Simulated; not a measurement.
## Hf in Pt(111), 2x2: scattering by a point defect

The cell holds 44 atoms: 43 Pt and 1 Hf. Cell: a = 5.546 Å, b = 5.546 Å, c = 24.958 Å, α = 86.8°, β = 93.2°, γ = 120.0°. It derives from Pt. Regions: lead, 24 atoms (24 Pt); scattering region, 20 atoms (19 Pt and 1 Hf). The structure is stacked along c, and the current runs across the ab planes.

* method: plane-wave DFT, PBE, PAW files; relaxation with the lead's layers held; PAW set soft_1 (and 2 further levels or steps)
* program: unnamed code
* settings of one run: cutoff 420 eV, 5×5×1 k-mesh, Fermi-Dirac occupations, smearing width 0.1 eV, face Pt(111), defect Hf, site substitutional, lateral cell 2x2, PAW set soft 1
* cost: 3 runs, 18 min in all on 4 threads of Arm Neoverse V1, shared host (the runs of this entry)
* notes: Spin-orbit coupling is left out, which matters for Hf and Pt.
* share of channels that pass, rigid: 0.642
* area resistance, rigid: 0.275 fΩ m²
* resistivity per at.% from the area resistance, times 3/4, rigid: 3.64 µΩ cm
* share of channels that pass, relaxed: 0.646
* area resistance, relaxed: 0.280 fΩ m²
* resistivity per at.% from the area resistance, times 3/4, relaxed: 3.70 µΩ cm

The plane of defects adds 0.28 fΩ m². Scaled to one atomic per cent that is 4.9 µΩ cm as it stands and 3.7 with the factor 3/4 for isotropic scattering on a spherical Fermi surface; with the reflection in place of the resistance taken as linear in the density it would be 2.4. These are rough estimates of the dilute value, not bounds. One Hf in each 2x2 cell reflects 35 % of the lead's channels.

[Hosts, paths, dates, database ids (printed as entryN), source tags and the programs' standing remarks are cut or masked in the printed files.]
